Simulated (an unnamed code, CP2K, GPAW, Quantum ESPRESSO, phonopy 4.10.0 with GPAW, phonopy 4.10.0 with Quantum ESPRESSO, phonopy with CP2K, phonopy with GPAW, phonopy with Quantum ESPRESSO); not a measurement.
# Rb3HS (Pm-3m): modes at Γ in several programs

Is this structure of Rb3HS (Pm-3m) stable at the zone centre, and do the programs agree?

Method: DFT LDA, scalar-relativistic, plane waves, PAW (first level), in the unnamed code.

Report form: the programs' logs are mostly left out.

The structure was built from a prototype and need not be the compound's stable phase.

### Step 1. The structure

It takes space group Pm-3m (No. 221, cubic). Conventional cell: a = 6.384 Å, b = 6.384 Å, c = 6.384 Å, α = 90.00°, β = 90.00°, γ = 90.00°. Nearest to H lie 12 Rb at 4.51 Å. Nearest to S lie 6 Rb at 3.19 Å. Rb has 2 S at 3.19 Å nearest. Farther neighbours and most contacts between anions are not listed.

### Step 2. A first look

A cheap run with smearing and empty bands tells whether the crystal has a gap, which sets the smearing width and the k meshes later on.

input.yaml reads:

```yaml
crystal:
  lattice:
    - [6.384, 0.0, 0.0]
    - [0.0, 6.384, 0.0]
    - [0.0, 0.0, 6.384]
  atoms:
    - { symbol: H, position: [0.0, 0.0, 0.0] }
    - { symbol: S, position: [0.5, 0.5, 0.5] }
    - { symbol: Rb, position: [0.5, 0.5, 0.0] }
    - { symbol: Rb, position: [0.5, 0.0, 0.5] }
    - { symbol: Rb, position: [0.0, 0.5, 0.5] }
kpoints:
  mp_grid: { grid: [4, 4, 4] }
hamiltonian:
  xc: lda
scf:
  occupations: { method: gaussian, width: 0.1 }
output:
  forces: true
  stress: true
  eigenvalues: true
```

The run is started by

```bash
$ dft run input.yaml --threads 2 --pin off --max-ram 5120MiB --backend cpu --events-out ev --progress --plain --runs-dir out
```

Run time: 2.4 s. Hardware: 2 threads of Arm Neoverse V1, shared host; peak memory 0.4 GiB; 4.3 s of CPU time.

Worked out from the results:

```
pressure          : -1.196 GPa
gap on the k-mesh : 1.768 eV
volume per atom   : 52.04 Å³
```

A gap of 1.8 eV opens on this mesh, so the crystal is taken as an insulator; the start stands at -1.2 GPa.

### Step 3. Relaxation

Harmonic phonons need atoms free of forces, and the cell at zero pressure is wanted, so the reference level first brings cell and atoms to rest.

input.yaml, the sections that differ from step 2:

```yaml
scf:
  occupations: { method: gaussian, width: 0.02 }
output:
  forces: true
  stress: true
  eigenvalues: true
  write_density: true
  write_potential: true
  elf: true
  volumetric_format: npy
relax:
  adjacent_minimum: "off"
  f_tol: 0.005
  max_steps: 80
  cell: { stress_tol: 0.05 }
# crystal, kpoints, hamiltonian: as in step 2
```

Elapsed: 10 s, on 2 threads; peak memory 0.43 GiB.

The steps of the relaxation:

| step | energy less that of the first step (eV) | largest force component (eV/Å) | pressure (GPa) | volume (Å³) |
| --- | --- | --- | --- | --- |
| 1 | 0.0000 | 0.0000 | -1.20 | 260.18 |
| 2 | -0.0735 | 0.0000 | -0.85 | 248.84 |
| 3 | -0.1256 | 0.0000 | 0.28 | 224.78 |
| 4 | -0.1293 | 0.0000 | -0.04 | 230.26 |
| 5* | -0.1283 | 0.0000 | -0.04 | 230.26 |

Relaxation steps marked * repeat the geometry before them on a plane-wave basis chosen anew for their cell, so energy and pressure can jump there.

The run keeps the 48 symmetry operations that it works with, so distortions that break them were not tested.

| conventional cell, symmetrised | before | after | change |
| --- | --- | --- | --- |
| a (Å) | 6.384 | 6.129 | -4.0 % |
| b (Å) | 6.384 | 6.129 | -4.0 % |
| c (Å) | 6.384 | 6.129 | -4.0 % |
| volume (Å³/atom) | 52.04 | 46.05 | -11.5 % |

Final coordinates:

```cif
data_structure
_symmetry_space_group_name_H-M 'P 1'
_symmetry_Int_Tables_number 1
_cell_length_a 6.1292
_cell_length_b 6.1292
_cell_length_c 6.1292
_cell_angle_alpha 90.000
_cell_angle_beta 90.000
_cell_angle_gamma 90.000
_cell_volume 230.26
loop_
_atom_site_label
_atom_site_type_symbol
_atom_site_fract_x
_atom_site_fract_y
_atom_site_fract_z
_atom_site_occupancy
H1 H 0.00000 0.00000 0.00000 1
S2 S 0.50000 0.50000 0.50000 1
Rb3 Rb 0.50000 0.50000 0.00000 1
Rb4 Rb 0.50000 0.00000 0.50000 1
Rb5 Rb 0.00000 0.50000 0.50000 1
```

Worked out from the results:

- pressure: -0.04139 GPa
- gap on the k-mesh: 1.836 eV
- volume per atom: 46.05 Å³

### Step 4. Relaxation

The search is taken up again from its last cell.

Edit input.yaml of step 3 so:

```diff
@@ -2,5 +2,5 @@
   lattice:
-    - [6.384, 0.0, 0.0]
-    - [0.0, 6.384, 0.0]
-    - [0.0, 0.0, 6.384]
+    - [6.1292481224, 0.0, 0.0]
+    - [0.0, 6.1292481224, 0.0]
+    - [0.0, 0.0, 6.1292481224]
   atoms:
```

It took 4.5 s on 2 threads; peak memory 0.41 GiB; 8.6 s of CPU time.

Little changed from the start: no atom moved by 0.005 Å and no cell edge by 0.1 %.

Worked out from the results:

```yaml
pressure: -0.04140 GPa
```

### Step 5. Tight relaxation

Linear response wants forces and stress near zero, so the relaxation is tightened. Mesh or smearing change with it, which can move the cell a little.

Edit input.yaml of step 4 so:

```diff
@@ -16,3 +16,3 @@
 scf:
-  occupations: { method: gaussian, width: 0.02 }
+  occupations: { method: fixed }
 output:
@@ -27,4 +27,4 @@
   adjacent_minimum: "off"
-  f_tol: 0.005
-  max_steps: 80
-  cell: { stress_tol: 0.05 }
+  f_tol: 0.001
+  max_steps: 60
+  cell: { stress_tol: 0.01 }
```

Elapsed: 7.3 s, on 2 threads; peak memory 0.41 GiB.

The steps of the relaxation:

| step | energy less that of the first step (eV) | largest force component (eV/Å) | pressure (GPa) | volume (Å³) |
| --- | --- | --- | --- | --- |
| 1 | 0.0000 | 0.0000 | -0.04 | 230.26 |
| 2 | -0.0001 | 0.0000 | -0.02 | 229.92 |
| 3 | -0.0001 | 0.0000 | 0.00 | 229.50 |
| 4* | -0.0001 | 0.0000 | 0.00 | 229.50 |

Relaxation steps marked * repeat the geometry before them on a plane-wave basis chosen anew for their cell, so energy and pressure can jump there.

Forces are held to the 48 operations that the run works with; a distortion that breaks them can't arise in this run.

| conventional cell, symmetrised | before | after | change |
| --- | --- | --- | --- |
| a (Å) | 6.129 | 6.123 | -0.1 % |
| b (Å) | 6.129 | 6.123 | -0.1 % |
| c (Å) | 6.129 | 6.123 | -0.1 % |
| volume (Å³/atom) | 46.05 | 45.90 | -0.3 % |

Final coordinates:

```xyz
5
Lattice="6.1225 0.0000 0.0000 0.0000 6.1225 0.0000 0.0000 0.0000 6.1225" Properties=species:S:1:pos:R:3 pbc="T T T"
H     0.0000    0.0000    0.0000
S     3.0613    3.0613    3.0613
Rb    3.0613    3.0613    0.0000
Rb    3.0613    0.0000    3.0613
Rb    0.0000    3.0613    3.0613
```

Worked out from the results:

```yaml
pressure: -1.10e-4 GPa
gap_on_the_k_mesh: 1.833 eV
volume_per_atom: 45.90 Å³
```

The pressure is down to 1.1e-4 GPa, small enough for phonons.

### Step 6. Reference phonons by linear response

Linear response needs no supercell and no finite shift, so it serves as the reference. The response to a field is asked too, for the Born charges and infrared strengths.

input.yaml reads:

```yaml
crystal:
  lattice:
    - [6.1225112116, 0.0, 0.0]
    - [0.0, 6.1225112116, 0.0]
    - [0.0, 0.0, 6.1225112116]
  atoms:
    - { symbol: H, position: [0.0, 0.0, 0.0] }
    - { symbol: S, position: [0.5, 0.5, 0.5] }
    - { symbol: Rb, position: [0.5, 0.5, 0.0] }
    - { symbol: Rb, position: [0.5, 0.0, 0.5] }
    - { symbol: Rb, position: [0.0, 0.5, 0.5] }
kpoints:
  mp_grid: { grid: [4, 4, 4] }
hamiltonian:
  xc: lda
scf:
  occupations: { method: fixed }
output:
  eigenvalues: true
phonons:
  method: dfpt
  dielectric: true
  rigid_motions: translations
```

Run time: 79 s. Hardware: 2 threads; peak memory 0.94 GiB.

Numbers from this step:

- sum-rule residual before enforcement: 9.15e-5 eV/Å²
- miss of the charge sum rule: 0.001788 e
- estimated error of the dielectric tensor: 0.007881
- estimated error of the Born charges: 0.01183 e
- highest optical zone-centre mode (no LO-TO term): 200.3 cm⁻¹
- lowest optical zone-centre mode: -242.1 cm⁻¹
- mean high-frequency dielectric constant: 3.135
- largest Born charge in size (third of the trace): 2.148 e
- highest mode moved by the LO-TO term: 279.1 cm⁻¹

No LO-TO term; unit eigenvectors of the mass-weighted matrix. The modes at Γ (shares of kinetic energy by element, %) (negative means imaginary):

| mode | frequency (cm⁻¹) | symmetry | H % | S % | Rb % |
| --- | --- | --- | --- | --- | --- |
| 1 | -242.1 | T1u | 92 | 2 | 6 |
| 2 | -242.1 | T1u | 92 | 2 | 6 |
| 3 | -242.1 | T1u | 92 | 2 | 6 |
| 4 | -27.5 | T2u | 0 | 0 | 100 |
| 5 | -27.5 | T2u | 0 | 0 | 100 |
| 6 | -27.5 | T2u | 0 | 0 | 100 |
| 7 | 0.0 | T1u | 0 | 11 | 89 |
| 8 | 0.0 | T1u | 0 | 11 | 89 |
| 9 | 0.0 | T1u | 0 | 11 | 89 |
| 10 | 84.4 | T1u | 7 | 16 | 77 |
| 11 | 84.4 | T1u | 7 | 16 | 77 |
| 12 | 84.4 | T1u | 7 | 16 | 77 |
| 13 | 200.3 | T1u | 0 | 71 | 29 |
| 14 | 200.3 | T1u | 0 | 71 | 29 |
| 15 | 200.3 | T1u | 0 | 71 | 29 |

Displacements in mode 1 (-242.1 cm⁻¹), the largest set to 1:
```
H1   0.00  0.03  1.00
S2   0.00  0.00  0.03
Rb3  0.00  0.00  0.01
Rb4  0.00  0.00 -0.02
Rb5  0.00  0.00 -0.02
```

Displacements in mode 4 (-27.5 cm⁻¹), the largest set to 1:
```
H1   0.00  0.00  0.00
S2   0.00  0.00  0.00
Rb3  0.10 -0.03  0.00
Rb4 -0.10  0.00  1.00
Rb5  0.00  0.03 -1.00
```

Transverse modes; imaginary modes left out. Lines of the infrared spectrum (strongest = 100):

| position (cm⁻¹) | label | IR intensity ((D/Å)²/amu), degenerate modes summed, relative |
| --- | --- | --- |
| 84 | T1u | 28 |
| 200 | T1u | 100 |

The lowest optical mode at Γ is imaginary, 242i cm⁻¹.

### Step 7. Displaced cells, GPAW LDA

At the zone centre all cells move alike, so single atoms of the unit cell are moved, by 0.01 Å along the few directions that symmetry leaves unlike. Plane waves don't move with the atoms and converge with the cutoff; the PAW setups add fixed atomic parts.

This step: DFT LDA, scalar-relativistic, plane waves, GPAW PAW setups (GPAW 26.7.0).

forces.py reads:

```python
import os
import numpy as np
from ase.io import read, write
from gpaw import GPAW, PW, FermiDirac
from glob import glob
from ase.parallel import parprint, world

def calculator(label):
    return GPAW(mode=PW(600), xc='LDA', kpts={'size': (4, 4, 4), 'gamma': True}, occupations=FermiDirac(0.01),
                convergence={'forces': 1e-4, 'density': 1e-7}, maxiter=200, txt=label + '.txt')

forces = []
for name in sorted(glob('POSCAR-*')):
    atoms = read(name, format='vasp')
    atoms.calc = calculator(name.replace('POSCAR', 'disp'))
    forces.append(atoms.get_forces())
    parprint(name, 'energy', round(atoms.get_potential_energy(), 6), 'eV  largest force', round(float(abs(forces[-1]).max()), 5), 'eV/A', flush=True)
if world.rank == 0:
    np.save('forces.npy', np.array(forces))
```

POSCAR reads:

```
H  S  Rb
 1.0000000000000000
     6.1225112116484572   -0.0000000000000000   -0.0000000000000000
    -0.0000000000000000    6.1225112116484572    0.0000000000000000
    -0.0000000000000000    0.0000000000000000    6.1225112116484572
 H   S   Rb 
   1   1   3
Direct
 -0.0000000000000000 -0.0000000000000000  0.0000000000000000
  0.4999999999999999  0.4999999999999999  0.4999999999999999
  0.4999999999999999  0.4999999999999999 -0.0000000000000000
  0.4999999999999999  0.0000000000000000  0.4999999999999999
  0.0000000000000000  0.4999999999999999  0.4999999999999999
```

displace.py reads:

```python
import phonopy
from phonopy.interface.calculator import read_crystal_structure, write_supercells_with_displacements

cell, info = read_crystal_structure('POSCAR', interface_mode='vasp')
ph = phonopy.Phonopy(cell, supercell_matrix=[1, 1, 1], primitive_matrix='P')
ph.generate_displacements(distance=0.01)
write_supercells_with_displacements('vasp', ph.supercell, ph.supercells_with_displacements)
ph.save('phonopy_disp.yaml')
print(len(ph.supercells_with_displacements), 'displaced supercells of', len(ph.supercell), 'atoms')
```

The run is started by

```bash
$ python displace.py
$ mpirun -n 2 gpaw python forces.py
```

The largest force components lie between 0.0031 and 0.034 eV/Å; forces this small want a tight SCF.

### Step 8. From forces to phonons, GPAW LDA

Forces over shifts give the constants, symmetry fills in the rest, and the drift of the forces is removed so that the acoustic modes vanish at Γ.

phonons.py reads:

```python
import numpy as np
import phonopy

ph = phonopy.load('phonopy_disp.yaml', produce_fc=False, is_nac=False)
f = np.load('forces.npy')
ph.forces = f - f.mean(axis=1, keepdims=True)
ph.produce_force_constants()
ph.symmetrize_force_constants()
ph.run_qpoints([[0, 0, 0]])
print('THz', np.round(ph.qpoints.frequencies[0], 3))
ph.set_irreps([0, 0, 0], degeneracy_tolerance=0.05)
ph.show_irreps()
```

The run is started by

```bash
$ python phonons.py
```

Worked out from the results:

```yaml
highest_optical_zone_centre_mode_no_lo_to_term: 201.7 cm⁻¹
lowest_optical_zone_centre_mode: -242.2 cm⁻¹
```

No LO-TO term; unit eigenvectors of the mass-weighted matrix. The modes at Γ (shares of kinetic energy by element, %) (negative means imaginary):

| mode | frequency (cm⁻¹) | symmetry | H % | S % | Rb % |
| --- | --- | --- | --- | --- | --- |
| 1 | -242.2 | T1u | 92 | 2 | 6 |
| 2 | -242.2 | T1u | 92 | 2 | 6 |
| 3 | -242.2 | T1u | 92 | 2 | 6 |
| 4 | -27.9 | T2u | 0 | 0 | 100 |
| 5 | -27.9 | T2u | 0 | 0 | 100 |
| 6 | -27.9 | T2u | 0 | 0 | 100 |
| 7 | 0.0 | T1u | 0 | 11 | 89 |
| 8 | 0.0 | T1u | 0 | 11 | 89 |
| 9 | 0.0 | T1u | 0 | 11 | 89 |
| 10 | 84.1 | T1u | 7 | 16 | 77 |
| 11 | 84.1 | T1u | 7 | 16 | 77 |
| 12 | 84.1 | T1u | 7 | 16 | 77 |
| 13 | 201.7 | T1u | 0 | 71 | 29 |
| 14 | 201.7 | T1u | 0 | 71 | 29 |
| 15 | 201.7 | T1u | 0 | 71 | 29 |

The highest optical mode goes from 200.3 cm⁻¹ in the first level to 201.7 cm⁻¹ in the same cell.

### Step 9. The two compared: unnamed-code LDA and GPAW LDA 600

Modes are matched by rank at each shared wavevector, so modes of unlike symmetry can be paired where their order differs.

Numbers from this step:

```
root-mean-square difference : 0.77 cm⁻¹
largest difference          : 1.46 cm⁻¹
```

Mode numbers are those of the first run; the acoustic modes at Γ are left out. Frequencies side by side, by row:

| q (reciprocal lattice) | mode | unnamed-code LDA (cm⁻¹) | GPAW LDA 600 (cm⁻¹) |
| --- | --- | --- | --- |
| 0 0 0 | 1 | -242.1 | -242.2 |
| 0 0 0 | 2 | -242.1 | -242.2 |
| 0 0 0 | 3 | -242.1 | -242.2 |
| 0 0 0 | 4 | -27.46 | -27.86 |
| 0 0 0 | 5 | -27.46 | -27.86 |
| 0 0 0 | 6 | -27.46 | -27.86 |
| 0 0 0 | 10 | 84.39 | 84.1 |
| 0 0 0 | 11 | 84.39 | 84.1 |
| 0 0 0 | 12 | 84.39 | 84.1 |
| 0 0 0 | 13 | 200.3 | 201.7 |
| 0 0 0 | 14 | 200.3 | 201.7 |
| 0 0 0 | 15 | 200.3 | 201.7 |

The largest difference on the solved modes is 1.46 cm⁻¹, 0.60 % of the first level's largest frequency in size.

### Step 10. Forces on displaced atoms, Quantum ESPRESSO LDA

Plane waves with PseudoDojo NC potentials: the basis doesn't move with the atoms and converges with the cutoff.

This step: DFT LDA, scalar-relativistic, plane waves, PseudoDojo norm-conserving pseudopotentials (Quantum ESPRESSO 7.5).

forces.py reads:

```python
import os
import numpy as np
from ase.io import read, write
from ase.calculators.espresso import Espresso, EspressoProfile
from glob import glob

def calculator(label):
    return Espresso(profile=EspressoProfile(command='mpirun -n 2 pw.x -nk 2', pseudo_dir=os.path.abspath('pseudo')), directory=label,
                    pseudopotentials={'H': 'H.upf', 'S': 'S.upf', 'Rb': 'Rb.upf'}, kpts=(4, 4, 4),
                    input_data=dict(ecutwfc=62.0, ecutrho=248.0, occupations='smearing', smearing='gaussian', degauss=0.002, conv_thr=1e-10,
                                    mixing_beta=0.7, electron_maxstep=200, tprnfor=True, tstress=False))

forces = []
for name in sorted(glob('POSCAR-*')):
    atoms = read(name, format='vasp')
    atoms.calc = calculator(name.replace('POSCAR', 'disp'))
    forces.append(atoms.get_forces())
    print(name, 'energy', round(atoms.get_potential_energy(), 6), 'eV  largest force', round(float(abs(forces[-1]).max()), 5), 'eV/A', flush=True)
np.save('forces.npy', np.array(forces))
```

POSCAR is that of step 7.

displace.py is that of step 7.

The run is started by

```bash
$ python displace.py
$ python forces.py
```

The largest force components lie between 0.0031 and 0.033 eV/Å; forces this small want a tight SCF.

### Step 11. Force constants by phonopy, Quantum ESPRESSO LDA

phonons.py is that of step 8.

The run is started by

```bash
$ python phonons.py
```

Worked out from the results:

```
highest optical zone-centre mode (no LO-TO term) : 200.5 cm⁻¹
lowest optical zone-centre mode                  : -242.3 cm⁻¹
```

No LO-TO term; unit eigenvectors of the mass-weighted matrix. The modes at Γ (shares of kinetic energy by element, %) (negative means imaginary):

| mode | frequency (cm⁻¹) | symmetry | H % | S % | Rb % |
| --- | --- | --- | --- | --- | --- |
| 1 | -242.3 | T1u | 92 | 2 | 6 |
| 2 | -242.3 | T1u | 92 | 2 | 6 |
| 3 | -242.3 | T1u | 92 | 2 | 6 |
| 4 | -27.6 | T2u | 0 | 0 | 100 |
| 5 | -27.6 | T2u | 0 | 0 | 100 |
| 6 | -27.6 | T2u | 0 | 0 | 100 |
| 7 | 0.0 | T1u | 0 | 11 | 89 |
| 8 | 0.0 | T1u | 0 | 11 | 89 |
| 9 | 0.0 | T1u | 0 | 11 | 89 |
| 10 | 84.3 | T1u | 7 | 16 | 77 |
| 11 | 84.3 | T1u | 7 | 16 | 77 |
| 12 | 84.3 | T1u | 7 | 16 | 77 |
| 13 | 200.5 | T1u | 0 | 71 | 29 |
| 14 | 200.5 | T1u | 0 | 71 | 29 |
| 15 | 200.5 | T1u | 0 | 71 | 29 |

The highest optical mode goes from 200.3 cm⁻¹ in the first level to 200.5 cm⁻¹ in the same cell.

### Step 12. The two compared: unnamed-code LDA and Quantum ESPRESSO LDA PseudoDojo 62

Modes are paired by rank here, not by symmetry.

Worked out from the results:

| Quantity | Value |
| --- | --- |
| root-mean-square difference | 0.14 cm⁻¹ |
| largest difference | 0.22 cm⁻¹ |

Mode numbers are those of the first run; the acoustic modes at Γ are left out. Frequencies side by side, by row:

| q (reciprocal lattice) | mode | unnamed-code LDA (cm⁻¹) | Quantum ESPRESSO LDA PseudoDojo 62 (cm⁻¹) |
| --- | --- | --- | --- |
| 0 0 0 | 1 | -242.1 | -242.3 |
| 0 0 0 | 2 | -242.1 | -242.3 |
| 0 0 0 | 3 | -242.1 | -242.3 |
| 0 0 0 | 4 | -27.46 | -27.55 |
| 0 0 0 | 5 | -27.46 | -27.55 |
| 0 0 0 | 6 | -27.46 | -27.55 |
| 0 0 0 | 10 | 84.39 | 84.3 |
| 0 0 0 | 11 | 84.39 | 84.3 |
| 0 0 0 | 12 | 84.39 | 84.3 |
| 0 0 0 | 13 | 200.3 | 200.5 |
| 0 0 0 | 14 | 200.3 | 200.5 |
| 0 0 0 | 15 | 200.3 | 200.5 |

The largest difference on the solved modes is 0.22 cm⁻¹, 0.091 % of the first level's largest frequency in size.

[end of part 1 of 2]

[Host names and launcher messages were left out of these logs when they were recorded.]

[Logs are printed without paths, hosts, clocks, repeated set-up lines and the standing remarks that a program may print on its own settings, such as how far it seeks lower states.]

[Hosts, paths, dates, database ids (printed as entryN), source tags and the programs' standing remarks are cut or masked in the printed files.]
